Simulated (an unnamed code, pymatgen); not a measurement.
**Diffraction from MgMn₂Si₂ with Mg on site 3 exchanged with Mn on site 1**

Space group P-3m1 (no. 164), a = 3.9132 Å, c = 6.1876 Å.

| site | atom | x | y | z |
| --- | --- | --- | --- | --- |
| 2d | Mn | 2/3 | 1/3 | 0.3562 |
| 2d | Si | 2/3 | 1/3 | 0.7371 |
| 1a | Mg | 0 | 0 | 0 |

The structure is made up (other elements in a known structure type) and was relaxed with DFT (PBE) in that symmetry; it need not be stable.

Calculated pattern (pymatgen): kinematic powder X-ray diffraction, neutral independent atoms without anomalous dispersion, Lorentz-polarisation factor of an unpolarised beam without monochromator, isotropic B of 0.24 Å² (Mn), 0.29 Å² (Si) and 0.35 Å² (Mg). In this Laue class inequivalent planes fall at the same angle; a line is named by one strong member, which may differ between radiations.

Radiation: Cu Kα1 X-rays, λ = 1.54056 Å; lines of intensity 0.1 or more. Sites are counted in the order of the table. The series: Mg on site 3 exchanged with Mn on site 1. At x = 0.25 the mixed sites hold 0.875 Mn, 0.125 Mg (multiplicity 2); 0.75 Mg, 0.25 Mn (multiplicity 1), and the other members scale with x.

The cell is held, so positions stay and only intensities move (strongest line of each pattern = 100).

```
2θ (°)  hkl  x = 0   0.08   0.15    0.2   0.25
 14.30  001   44.8   38.1   32.6   28.9   25.4
 26.27  100   46.5   41.2   36.7   33.6   30.7
 28.83  002   11.3   10.2    9.3    8.6    8.0
 30.04  101   84.7   87.5   90.0   91.8   93.7
 39.40  012  100.0  100.0  100.0  100.0  100.0
 43.86  003   20.0   20.1   20.2   20.3   20.4
 46.37  110   95.5   96.0   96.3   96.5   96.5
 48.77  111    9.8    8.3    7.1    6.3    5.5
 51.85  013   31.1   29.9   29.0   28.3   27.7
 54.08  200    5.2    4.6    4.1    3.8    3.5
 55.52  112    9.1    8.2    7.5    7.0    6.5
 56.24  021   12.3   12.7   13.1   13.4   13.6
 59.73  004    0.1   <0.1   <0.1   <0.1   <0.1
 62.44  202   22.4   22.4   22.4   22.4   22.4
 65.73  113   31.4   31.7   31.9   32.0   32.1
 66.37  104    4.6    4.7    4.8    4.9    5.0
 72.08  203   10.7   10.4   10.1    9.8    9.6
 73.93  210    3.8    3.4    3.0    2.8    2.6
 75.77  211    8.8    9.2    9.4    9.6    9.8
 76.99  005   <0.1    0.1    0.1    0.1    0.1
 78.81  114    0.2   <0.1   <0.1   <0.1   <0.1
```

Among lines that reach an intensity of 2 and stay in both lists, at x = 0.25 211 rises most in proportion (8.8 to 9.8) and 001 falls most (44.8 to 25.4). Each list is scaled to its own strongest line, so a change of that line moves all others; ratios of lines are what counts.

The contrast between Mg and Mn is 13 electrons for X-rays and 9.11 fm for neutrons (5.375 and -3.73 fm).

The same ends with neutrons of λ = 1.594 Å (isotropic B of 0.97 Å² (Mn), 1.01 Å² (Si) and 1.13 Å² (Mg)), 2θ from 0° to 85°, the lines of either list (24 at most); a dash means under 0.1:

```
2θ (°)  hkl  x = 0   0.25
 14.80  001   39.5   19.8
 27.20  100    9.9    1.3
 29.86  002    0.1    2.3
 31.11  011  100.0  100.0
 40.83  102   46.7   36.6
 48.08  110    5.0    6.8
 50.58  111   20.6   10.3
 53.79  103   16.5   13.2
 56.11  200    2.4    0.3
 57.63  112    0.2    3.9
 58.38  201   29.2   29.3
 62.02  004   10.6    9.0
 64.86  022   19.1   15.0
 68.99  104    4.2    5.4
 75.00  023    8.9    7.1
 76.96  210    2.6    0.3
 78.90  121   34.1   34.3
 82.11  114   39.0   32.9
 84.67  212   24.2   19.0
```

Wall times in the study that this comes from, which may hold more runs than are used here (MgMn2Si2), all on 4 threads of Arm Neoverse V2, shared host:

| program | run | level | atoms | k-mesh | cutoff | runs | wall time |
| --- | --- | --- | --- | --- | --- | --- | --- |
| pymatgen | X-ray powder pattern | – | – | – | – | 5 | 1.3 to 1.4 s each |
| pymatgen | neutron powder pattern | – | – | – | – | 1 | 1.3 s |
| unnamed code | cell relaxation | PBE, spin-polarised | 5 | 8×8×4 | 420 eV | 1 | 23 s |

[Logs are printed without paths, hosts, clocks, repeated set-up lines and the standing remarks that a program may print on its own settings, such as how far it seeks lower states.]

[A formula made up here can match a known compound.]
